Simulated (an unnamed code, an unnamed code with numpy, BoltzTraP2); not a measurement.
# KLiH2 (invented, alpha-NaFeO2 type): Seebeck coefficient, 900 K against p-type doping, fitted and tested on a withheld row

System: KLiH2 (invented, alpha-NaFeO2 type), 1 Li, 1 K and 2 H in the cell, space group R-3m. Cell as run: a = 5.976, b = 5.976, c = 5.976 Å, angles 32.2, 32.2, 32.2°, 4 atoms. From the study “KLiH2 (invented, alpha-NaFeO2 type): band edges, effective masses and transport”.

Method: DFT LDA, scalar-relativistic, plane waves, PAW (unnamed code). Settings shared by all rows: cutoff 420 eV. At 300 K and 1e18 cm⁻³ the electrons give a Lorenz number of 3.13e-8 V²/K², against 1.86e-8 for one parabolic band: non-parabolic or further bands raise it, and so does an edge that the interpolation resolves poorly, so the value is rough. Semilocal functionals usually give gaps that are too small, and light masses that are too light along with them. The structure was built on a prototype and is not known to exist; its stability against other structures was not tested.

Boltzmann transport in rigid bands with a constant relaxation time, without phonon drag. Mean of the diagonal.

The table, with one value held back:

```tsv
p-type doping (cm⁻³)	Seebeck coefficient, 900 K (μV/K)
1.000e17	988.4
1.000e18	790.0
3.000e18	695.3
1.000e19	591.6
3.000e19	497.1
1.000e20	394.1
3.000e20	301.2
1.000e21	?
```

Choose a law, fit it, and give the withheld Seebeck coefficient, 900 K (p-type doping = 1.000e21 cm⁻³).

**Law.** For a non-degenerate semiconductor the Seebeck coefficient moves by (k/e) ln 10 = 198 μV/K for each decade of carriers, a straight line in log10 n. Only rows with |S| over 200 μV/K (a picked bound, near the onset of degeneracy) and past any maximum of |S| are used. In symbols, S = c0 + c1 log10 n, with Seebeck coefficient, 900 K in μV/K.

**Fit.** Least squares on 7 rows: the means are 18.9187 for log10 n and 608.243 for the value; the sums about the means are Sxx = 8.63634 and Sxy = -1708.26. So c1 = Sxy/Sxx = -197.799 and c0 = 608.243 − c1 × 18.9187 = 4350.35.

```tsv
p-type doping (cm⁻³)	log10 n	computed	fit	computed − fit
1.000e17	17	988.4	987.77	0.63
1.000e18	18	790.0	789.97	0.03
3.000e18	18.477	695.3	695.62	-0.32
1.000e19	19	591.6	592.17	-0.57
3.000e19	19.477	497.1	497.82	-0.72
1.000e20	20	394.1	394.37	-0.27
3.000e20	20.477	301.2	300.02	1.18
```

The slope is -198 μV/K a decade, 100 % of the non-degenerate 198.

**Prediction.** At p-type doping = 1.000e21 cm⁻³, log10 n = 21, so the law predicts 196.57 μV/K. The computed value is 203.4 μV/K, 6.83 above the prediction (3.5 % of it). The row lies beyond the fitted rows, so this is an extrapolation. The miss is 11 times the rms residual of the fit, 0.63.

Measured cost of this study's runs, whether or not they are used above (unnamed code, LDA, KLiH2, 4 atoms, cutoff 420 eV), all on 2 threads of AMD EPYC 9R45 (Zen 5), shared host:

| run | k-mesh | dense mesh | runs | wall time |
| --- | --- | --- | --- | --- |
| SCF | 6×6×6 | – | 1 | 1.1 s |
| cell relaxation | 6×6×6 | – | 1 | 1.5 s |
| cell relaxation | 9×9×9 | – | 2 | 2.1 to 3 s each |
| SCF, dense-mesh levels and bands, from a saved state | 9×9×9 | 18×18×18 | 1 | 2.7 s |
| SCF and states at listed k-points, from a saved state | 9×9×9 | – | 3 | 0.71 to 1.4 s each |

[Launcher and loader lines and one remark on files are left out of these logs.]

[Logs are printed without paths, hosts, clocks, repeated set-up lines and the standing remarks that a program may print on its own settings, such as how far it seeks lower states.]

[Hosts, paths, dates, database ids (printed as entryN), source tags and the programs' standing remarks are cut or masked in the printed files.]
